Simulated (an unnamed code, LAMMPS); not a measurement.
# How settings change the result for liquid 1,3,5-triphenylbenzene at 473 K (126 atoms), part 2 of 4

One fixed geometry of liquid 1,3,5-triphenylbenzene at 473 K (126 atoms) is solved on a ladder of settings. A setting counts as converged where the r.m.s. difference of forces stays under 1 % of the r.m.s. force.

unnamed code; Kohn-Sham DFT, PBE+D3(BJ), PAW (set soft_2), plane waves.

The cell: 72 C and 54 H. The network of contacts between molecules at the start is that of the classical potential that made the cell. The density was typed from a rule of thumb and may lie off the real one at this temperature. Only the Γ point is sampled in the main run, in a cell whose shortest periodic width is 11 Å.

So far. Step 4 (Support functions high): Forces differ from the reference by 4.5 meV/Å r.m.s., 0.36 % of their size, within a tolerance of 1 %; the energy by -3.5 meV/atom and the pressure by -0.024 GPa. It took 5.5 min and 17 cycles; the reference's time can't be set against it, since the two runs asked for unlike analyses.

### 5. Functional PBE0+D3(BJ)

PBE0 mixes in a quarter of exact exchange at all ranges. Besides, the parameters of the dispersion term change with the functional.

This step: Kohn-Sham DFT, PBE0+D3(BJ), PAW (set soft_2), plane waves (unnamed code).

Input file input.yaml:

```yaml
crystal:
  lattice:
    - [11.40104, 0.0, 0.0]
    - [0.0, 11.40104, 0.0]
    - [0.0, 0.0, 11.40104]
  atoms:
    [... the 126 atom lines of step 3 ...]
kpoints:
  mp_grid: { grid: [1, 1, 1] }
hamiltonian:
  xc: pbe0
  dispersion: d3bj
scf:
  occupations: { method: gaussian, width: 0.025 }
output:
  forces: true
  stress: true
  populations: true
  dos:
    method: { smearing: { sigma: 0.1 } }
    de: 0.1
    projected: { site_lists: { C: [C], H: [H] } }
  eigenvalues: true
```

The run is started by

```sh
$ dft run input.yaml --threads 4 --pin off --max-ram 8192MiB --backend cpu --events-out ev --progress --plain --runs-dir out
```

What it wrote:

```text
Warning: output.stress: scf.convergence.dr2_threshold = 1e-7 eV (the SCF's general default) is looser than the 1.6e-9 eV advised for a printed stress (1e-10 eV for each atom of the cell: 126, of which 16 are counted). What an SCF threshold leaves in a stress goes as its square root, and in the free energy as the threshold itself, and one threshold admits the most on a small cell: [...]
Warning: output.stress: scf.exx.energy_threshold = 1e-6 eV is looser than the 1.6e-7 eV advised for a stress under a hybrid functional (1e-8 eV for each atom of the cell: 126, of which 16 are counted). Every SCF of the exchange loop can meet its threshold on dr2 while the loop round them stops early: [...]
[...]
Crystal: 126 atoms, lattice volume = 1481.950 Å³
Basis set: ecut = 420 eV, 28887 PW (Γ), exchange–correlation on 160×160×160 points (8 copies of the dense FFT grid, shifted against one another)
Bands: 297, of which v1, the nominal top of the filled ones, is band 171 counted from 1 (170 counted from 0)
Symmetry: 1 space group operations
[...]
k-points: 1
[...]
SCF iter   1: F=—  HF=-18925.291461 eV  |F-HF|=—  |Δ(HF+E_count)|=         —  Δρ=3.52e-3  dr2=2.33e-1  ethr=1.77e-3  ⟨swp⟩=12.0  Hψ=1730  notcnv=0
[...]
SCF iter   5: F=-18925.292825 eV  HF=-18925.292742 eV  |F-HF|=8.30e-5  |Δ(HF+E_count)|=   1.24e-3  Δρ=1.74e-4  dr2=3.85e-4  ethr=1.03e-6  ⟨swp⟩=4.0  Hψ=518  notcnv=0
SCF 1 stopped early in 5 iterations: F = -18925.292825 eV  dr2 = 3.85e-4
[...]
Exchange kernel: α = 0.2500, full range, Wigner–Seitz truncation, v(0) = 4454.8369 eV·Å³, q-mesh 1×1×1, nearest image of the exchange supercell L = 11.40 Å, pair-density grid 54×54×54, without the augmentation charges, whose exchange is taken in its separable form (sized by the pseudopotential files, 80×80×80 at the most)
Frozen-core exchange: fock
SCF iter   1: F=—  HF=-18931.436010 eV  |F-HF|=—  |Δ(HF+E_count)|=         —  Δρ=5.32e-3  dr2=2.12e-1  ethr=1.13e-6  ⟨swp⟩=20.0  Hψ=1881  notcnv=1
[...]
SCF iter   6: F=—  HF=-18931.450354 eV  |F-HF|=—  |Δ(HF+E_count)|=   1.20e-3  Δρ=9.35e-5  dr2=1.01e-4  ethr=3.56e-8  ⟨swp⟩=6.0  Hψ=716  notcnv=0  defer=3
SCF iter   7: F=-18931.450323 eV  HF=-18931.450327 eV  |F-HF|=4.20e-6  |Δ(HF+E_count)|=   2.70e-5  Δρ=2.30e-5  dr2=1.19e-5  ethr=2.81e-8  ⟨swp⟩=4.0  Hψ=496  notcnv=0
SCF 2 stopped early in 7 iterations: F = -18931.450323 eV  dr2 = 1.19e-5
  Residual-converged pass: ⟨swp⟩=4.0  Hψ=747  notcnv=0  max |occ|·‖R‖ = 4.2e-6 eV (tolerance 6.7e-6 eV)  dr2=1.19e-5  dr2_onsite=7.58e-8  max |Δocc| = 0.0e0
[...]
hybrid outer 1: dexx = +1.019e-1 eV, tail = 6.85e-5 eV
[...]
Frozen-core exchange: fock
SCF iter   1: F=—  HF=-18931.449896 eV  |F-HF|=—  |Δ(HF+E_count)|=         —  Δρ=1.83e-5  dr2=6.72e-6  ethr=1.00e-7  ⟨swp⟩=17.0  Hψ=984  notcnv=0
[...]
SCF iter   5: F=—  HF=-18931.449896 eV  |F-HF|=—  |Δ(HF+E_count)|=   6.71e-8  Δρ=1.13e-6  dr2=2.67e-8  ethr=4.79e-12  ⟨swp⟩=7.0  Hψ=863  notcnv=0  defer=14
SCF iter   6: F=-18931.449896 eV  HF=-18931.449896 eV  |F-HF|=1.84e-9  |Δ(HF+E_count)|=   1.50e-9  Δρ=4.30e-7  dr2=2.77e-9  ethr=4.79e-12  ⟨swp⟩=5.0  Hψ=564  notcnv=0  defer=14
SCF 3 converged in 6 iterations: F = -18931.449896 eV  dr2 = 2.77e-9
[...]
hybrid outer 2: dexx = +2.052e-6 eV, tail = 1.00e-8 eV, Δε = 1.09e-3 eV (about 1.50e-5 eV left of the loop's levels), ΔF = 3.13e-3 eV/Å (tail 1.45e-4)
hybrid SCF converged: 2 outer / 13 inner (+5 warm-up), last move |dexx| = 2.05e-6 eV, tail = 1.00e-8 eV
[...]
Free energy (F): -18931.449897 eV
Frozen-core exchange: fock
[...]
Internal energy: -18931.449897 eV  (E = F + TS)
E sigma→0 (E₀):  -18931.449897 eV
Fermi energy:    1.343475 eV
[...]
Σ components = -18931.449897   (vs F -18931.449897, Δ=3.64e-12)
--- Forces (eV/Å), atoms counted from 1 ---
  atom   1  C      0.56558098     2.70949401     0.64927994
  atom   2  C     -0.90726730    -2.51532906     2.10158912
  atom   3  C      0.39219045     0.86140304    -2.75816245
  atom   4  C      0.97105185    -0.24105861     2.73896276
[...]
atom 126  H      0.13387894     0.07355505     0.18708396
  max |Σ_I F_I| component: 4.13e-5 eV/Å
--- Stress (GPa, compression-positive) ---
        0.323746      -0.583855      -1.122310
       -0.583857       1.076068      -0.547273
       -1.122308      -0.547274       0.897411
  P = ⅓ Tr σ = 0.7657 GPa (7.657 kbar)
--- Band table (eV) ---
[...]
--- Löwdin populations: 126 sites ---
  site symbol       q [e]
     0      C      4.1263
     1      C      4.1244
     2      C      4.1255
[...]
125      H      0.8065
  spilling = 0.012708 (of n_electrons = 342.000000)
```

The job ended after 4 min (4 threads of Arm Neoverse V2, shared host; peak memory 3.4 GiB).

The program notes that the exchange threshold is loose for the stress and the SCF threshold is loose for the stress.

Forces differ from the reference by 159 meV/Å r.m.s., 13 % of their size; the pressure by -2.5 GPa and the gap by +1.6 eV. It took 4 min and 18 cycles; the reference's time can't be set against it, since the two runs asked for unlike analyses.

### 6. Support functions medium

The cell is solved in localised support functions.

This step: Kohn-Sham DFT, PBE+D3(BJ), PAW (set soft_2), localised support functions (medium) (unnamed code).

input.yaml, the sections that differ from step 5:

```yaml
hamiltonian:
  xc: pbe
  dispersion: d3bj
scf:
  occupations: { method: gaussian, width: 0.025 }
  eigensolver: { kind: { support_functions: { accuracy: medium } } }
  max_iter: 150
output:
  forces: true
  stress: true
  populations: true
  dos:
    method: { smearing: { sigma: 0.08 } }
    de: 0.1
    projected: { site_lists: { C: [C], H: [H] } }
  eigenvalues: true
# crystal, kpoints: as in step 5
```

What it wrote:

```text
[...]
Crystal: 126 atoms, lattice volume = 1481.950 Å³
Basis set: ecut = 420 eV, 28887 PW (Γ), exchange–correlation on 160×160×160 points (8 copies of the dense FFT grid, shifted against one another)
Bands: 206, of which v1, the nominal top of the filled ones, is band 171 counted from 1 (170 counted from 0)
Symmetry: 1 space group operations
k-points: 1
[...]
SCF iter   1: F=—  HF=-18960.993406 eV  |F-HF|=—  |Δ(HF+E_count)|=         —  Δρ=1.11e-1  dr2=2.14e2  ethr=1.00e-1
[...]
SCF iter  11: F=—  HF=-18926.289591 eV  |F-HF|=—  |Δ(HF+E_count)|=   8.80e-4  Δρ=1.94e-5  dr2=1.57e-5  ethr=2.18e-8  κ⁻¹=9.3e-6(r=7)
SCF iter  12: F=-18926.290269 eV  HF=-18926.290269 eV  |F-HF|=3.34e-8  |Δ(HF+E_count)|=   6.79e-4  Δρ=7.63e-6  dr2=1.96e-6  ethr=4.59e-9
SCF 1 converged in 12 iterations: F = -18926.297505 eV  dr2 = 1.96e-6
[...]
SCF converged after 12 iterations
[...]
Free energy (F): -18926.297505 eV
[...]
Internal energy: -18926.297505 eV  (E = F + TS)
E sigma→0 (E₀):  -18926.297505 eV
Fermi energy:    1.396493 eV
[...]
Σ components = -18926.297505   (vs F -18926.297505, Δ=0.00e0)
--- Forces (eV/Å), atoms counted from 1 ---
  atom   1  C      0.46042232     2.50127815     0.81764273
  atom   2  C     -0.93082873    -2.63854357     1.98717055
  atom   3  C      0.33206562     0.74143595    -2.85838401
  atom   4  C      0.90862280    -0.04562910     2.47685630
[...]
atom 126  H      0.00237165     0.23651067     0.33384461
  max |Σ_I F_I| component: 1.85e-3 eV/Å
--- Stress (GPa, compression-positive) ---
        2.410349       0.063607      -1.603867
        0.063606       3.772214      -0.308622
       -1.603871      -0.308619       3.506800
  P = ⅓ Tr σ = 3.2298 GPa (32.298 kbar)
--- Band table (eV) ---
[...]
--- Löwdin populations: 126 sites ---
  site symbol       q [e]
     0      C      4.1275
     1      C      4.1235
     2      C      4.1255
[...]
125      H      0.8090
  spilling = 0.012420 (of n_electrons = 342.000000)
[...]
```

The job ended after 96 s (4 threads; peak memory 2.2 GiB).

Keys that differ from the reference: support_functions.accuracy = "medium" and scf.max_iter = 150.

Forces differ from the reference by 4.4 meV/Å r.m.s., 0.36 % of their size, within a tolerance of 1 %; the energy by -3.5 meV/atom and the pressure by -0.023 GPa. It took 96 s and 12 cycles; the reference's time can't be set against it, since the two runs asked for unlike analyses.

### 7. Dispersion D4

One dispersion term is swapped for another; the reference holds D3(BJ). Such a term doesn't depend on the density, so the levels stay.

This step: Kohn-Sham DFT, PBE+D4, PAW (set soft_2), plane waves (unnamed code).

input.yaml, the sections that differ from step 6:

```yaml
hamiltonian:
  xc: pbe
  dispersion: d4
scf:
  occupations: { method: gaussian, width: 0.025 }
output:
  forces: true
  stress: true
  populations: intrinsic
  dos:
    method: { smearing: { sigma: 0.15 } }
    de: 0.1
    projected: { site_lists: { C: [C], H: [H] } }
  eigenvalues: true
# crystal, kpoints: as in step 6
```

What it wrote:

```text
[...]
Crystal: 126 atoms, lattice volume = 1481.950 Å³
Basis set: ecut = 420 eV, 28887 PW (Γ), exchange–correlation on 160×160×160 points (8 copies of the dense FFT grid, shifted against one another)
Bands: 297, of which v1, the nominal top of the filled ones, is band 171 counted from 1 (170 counted from 0)
Symmetry: 1 space group operations
[...]
k-points: 1
[...]
SCF iter   1: F=—  HF=-18925.858853 eV  |F-HF|=—  |Δ(HF+E_count)|=         —  Δρ=3.52e-3  dr2=2.30e-1  ethr=1.77e-3  ⟨swp⟩=6.0  Hψ=1365  notcnv=0  defer=66
[...]
SCF iter   8: F=—  HF=-18925.856641 eV  |F-HF|=—  |Δ(HF+E_count)|=   1.21e-6  Δρ=3.55e-6  dr2=3.15e-7  ethr=1.12e-9  ⟨swp⟩=2.0  Hψ=327  notcnv=0  defer=121
SCF iter   9: F=-18925.856640 eV  HF=-18925.856640 eV  |F-HF|=5.61e-8  |Δ(HF+E_count)|=   8.78e-8  Δρ=1.71e-6  dr2=6.91e-8  ethr=2.92e-11  ⟨swp⟩=20.0  Hψ=1930  notcnv=0
SCF 1 converged in 9 iterations: F = -18925.856640 eV  dr2 = 6.91e-8
[...]
SCF converged after 9 iterations
Free energy (F): -18925.856640 eV
[...]
Internal energy: -18925.856640 eV  (E = F + TS)
E sigma→0 (E₀):  -18925.856640 eV
Fermi energy:    1.396936 eV
[...]
Σ components = -18925.856640   (vs F -18925.856640, Δ=0.00e0)
--- Forces (eV/Å), atoms counted from 1 ---
  atom   1  C      0.46849605     2.52683074     0.79759021
  atom   2  C     -0.92368509    -2.61174928     1.99175446
  atom   3  C      0.33427301     0.75792468    -2.82982532
  atom   4  C      0.90383935    -0.05828202     2.49737566
[...]
atom 126  H     -0.00055218     0.24053824     0.33853453
  max |Σ_I F_I| component: 3.38e-5 eV/Å
--- Stress (GPa, compression-positive) ---
        2.317772       0.030156      -1.563201
        0.030154       3.668456      -0.337263
       -1.563200      -0.337264       3.427734
  P = ⅓ Tr σ = 3.1380 GPa (31.380 kbar)
--- Band table (eV) ---
[...]
--- intrinsic populations: 126 sites ---
  site symbol       q [e]
     0      C      4.1763
     1      C      4.1791
     2      C      4.1831
[...]
125      H      0.8214
  spilling = -0.000000 (of n_electrons = 342.000000)
```

The job ended after 19 s (4 threads; peak memory 1.5 GiB; 72 s of CPU time).

Forces differ from the reference by 13 meV/Å r.m.s., 1.1 % of their size; the pressure by -0.11 GPa.

### 8. Functional BLYP+D3(BJ)

BLYP pairs Becke exchange with LYP correlation, a common choice for molecules and liquids; it tends to underbind solids. Besides, the parameters of the dispersion term change with the functional.

This step: Kohn-Sham DFT, BLYP+D3(BJ), PAW (set soft_2), plane waves (unnamed code).

input.yaml, as its differences from that of step 7:

```diff
@@ -10,4 +10,4 @@
 hamiltonian:
-  xc: pbe
-  dispersion: d4
+  xc: blyp
+  dispersion: d3bj
 scf:
@@ -17,3 +17,3 @@
   stress: true
-  populations: intrinsic
+  populations: true
   dos:
```

What it wrote:

```text
[...]
Crystal: 126 atoms, lattice volume = 1481.950 Å³
Basis set: ecut = 420 eV, 28887 PW (Γ), exchange–correlation on 160×160×160 points (8 copies of the dense FFT grid, shifted against one another)
Bands: 297, of which v1, the nominal top of the filled ones, is band 171 counted from 1 (170 counted from 0)
Symmetry: 1 space group operations
[...]
k-points: 1
[...]
SCF iter   1: F=—  HF=-18998.319689 eV  |F-HF|=—  |Δ(HF+E_count)|=         —  Δρ=8.30e-3  dr2=6.68e-1  ethr=1.77e-3  ⟨swp⟩=6.0  Hψ=1369  notcnv=0  defer=67
[...]
SCF iter   9: F=—  HF=-18997.821211 eV  |F-HF|=—  |Δ(HF+E_count)|=   2.98e-7  Δρ=2.72e-6  dr2=1.49e-7  ethr=2.92e-11  ⟨swp⟩=21.0  Hψ=2044  notcnv=0
SCF iter  10: F=-18997.821211 eV  HF=-18997.821211 eV  |F-HF|=6.89e-9  |Δ(HF+E_count)|=   4.18e-8  Δρ=7.39e-7  dr2=1.32e-8  ethr=2.92e-11  ⟨swp⟩=5.0  Hψ=1033  notcnv=0
SCF 1 converged in 10 iterations: F = -18997.821211 eV  dr2 = 1.32e-8
[...]
SCF converged after 10 iterations
Free energy (F): -18997.821211 eV
[...]
Internal energy: -18997.821211 eV  (E = F + TS)
E sigma→0 (E₀):  -18997.821211 eV
Fermi energy:    1.679780 eV
[...]
Σ components = -18997.821211   (vs F -18997.821211, Δ=0.00e0)
--- Forces (eV/Å), atoms counted from 1 ---
  atom   1  C      0.40896886     2.31991149     0.98296205
  atom   2  C     -0.99764828    -2.82973407     1.97013714
  atom   3  C      0.31553166     0.59261687    -3.05019687
  atom   4  C      0.95940689     0.06413425     2.25732152
[...]
atom 126  H      0.08758683     0.13749391     0.23384848
  max |Σ_I F_I| component: 2.74e-5 eV/Å
--- Stress (GPa, compression-positive) ---
        2.436200       0.173672      -1.721446
        0.173674       3.800731      -0.206212
       -1.721447      -0.206210       3.432714
  P = ⅓ Tr σ = 3.2232 GPa (32.232 kbar)
--- Band table (eV) ---
[...]
--- Löwdin populations: 126 sites ---
  site symbol       q [e]
     0      C      4.1198
     1      C      4.1140
     2      C      4.1170
[...]
125      H      0.8153
  spilling = 0.012948 (of n_electrons = 342.000000)
```

It took 20 s on 4 threads; peak memory 1.5 GiB; 75 s of CPU time.

Forces differ from the reference by 115 meV/Å r.m.s., 9.4 % of their size; the pressure by -0.029 GPa and the gap by -0.01 eV.

### 9. Functional RPBE+D3(BJ)

This functional strengthens the gradient correction of exchange, which tends to weaken binding against PBE. Besides, the parameters of the dispersion term change with the functional.

This step: Kohn-Sham DFT, RPBE+D3(BJ), PAW (set soft_2), plane waves (unnamed code).

input.yaml, as its differences from that of step 8:

```diff
@@ -10,3 +10,3 @@
 hamiltonian:
-  xc: blyp
+  xc: rpbe
   dispersion: d3bj
@@ -19,3 +19,3 @@
   dos:
-    method: { smearing: { sigma: 0.15 } }
+    method: { smearing: { sigma: 0.08 } }
     de: 0.1
```

What it wrote:

```text
[...]
Crystal: 126 atoms, lattice volume = 1481.950 Å³
Basis set: ecut = 420 eV, 28887 PW (Γ), exchange–correlation on 160×160×160 points (8 copies of the dense FFT grid, shifted against one another)
Bands: 297, of which v1, the nominal top of the filled ones, is band 171 counted from 1 (170 counted from 0)
Symmetry: 1 space group operations
[...]
k-points: 1
[...]
SCF iter   1: F=—  HF=-19046.469557 eV  |F-HF|=—  |Δ(HF+E_count)|=         —  Δρ=4.78e-3  dr2=2.89e-1  ethr=1.77e-3  ⟨swp⟩=6.0  Hψ=1359  notcnv=0  defer=65
[...]
SCF iter   8: F=—  HF=-19046.467661 eV  |F-HF|=—  |Δ(HF+E_count)|=   1.79e-6  Δρ=3.38e-6  dr2=3.00e-7  ethr=9.98e-10  ⟨swp⟩=2.0  Hψ=327  notcnv=0  defer=121
SCF iter   9: F=-19046.467660 eV  HF=-19046.467660 eV  |F-HF|=9.31e-8  |Δ(HF+E_count)|=   1.43e-7  Δρ=1.83e-6  dr2=8.16e-8  ethr=2.92e-11  ⟨swp⟩=17.0  Hψ=2068  notcnv=0
SCF 1 converged in 9 iterations: F = -19046.467660 eV  dr2 = 8.16e-8
[...]
SCF converged after 9 iterations
Free energy (F): -19046.467660 eV
[...]
Internal energy: -19046.467660 eV  (E = F + TS)
E sigma→0 (E₀):  -19046.467660 eV
Fermi energy:    1.532259 eV
[...]
Σ components = -19046.467660   (vs F -19046.467660, Δ=0.00e0)
--- Forces (eV/Å), atoms counted from 1 ---
  atom   1  C      0.45137814     2.46593148     0.97941926
  atom   2  C     -0.97762375    -2.77664756     1.99847063
  atom   3  C      0.32990956     0.68621806    -3.00408354
  atom   4  C      0.91172839     0.04786882     2.37511174
[...]
atom 126  H      0.03009150     0.20207870     0.30640999
  max |Σ_I F_I| component: 7.47e-5 eV/Å
--- Stress (GPa, compression-positive) ---
        2.762134       0.155793      -1.723367
        0.155791       4.198789      -0.253130
       -1.723366      -0.253131       3.887386
  P = ⅓ Tr σ = 3.6161 GPa (36.161 kbar)
--- Band table (eV) ---
[...]
--- Löwdin populations: 126 sites ---
  site symbol       q [e]
     0      C      4.1227
     1      C      4.1194
     2      C      4.1209
[...]
125      H      0.8105
  spilling = 0.012898 (of n_electrons = 342.000000)
```

Elapsed: 17 s, on 4 threads; peak memory 1.5 GiB.

Forces differ from the reference by 69 meV/Å r.m.s., 5.6 % of their size; the pressure by +0.36 GPa and the gap by +0.040 eV.

[end of part 2 of 4]

[Logs are printed without paths, hosts, clocks, repeated set-up lines and the standing remarks that a program may print on its own settings, such as how far it seeks lower states.]

[Hosts, paths, dates, database ids (printed as entryN), source tags and the programs' standing remarks are cut or masked in the printed files.]
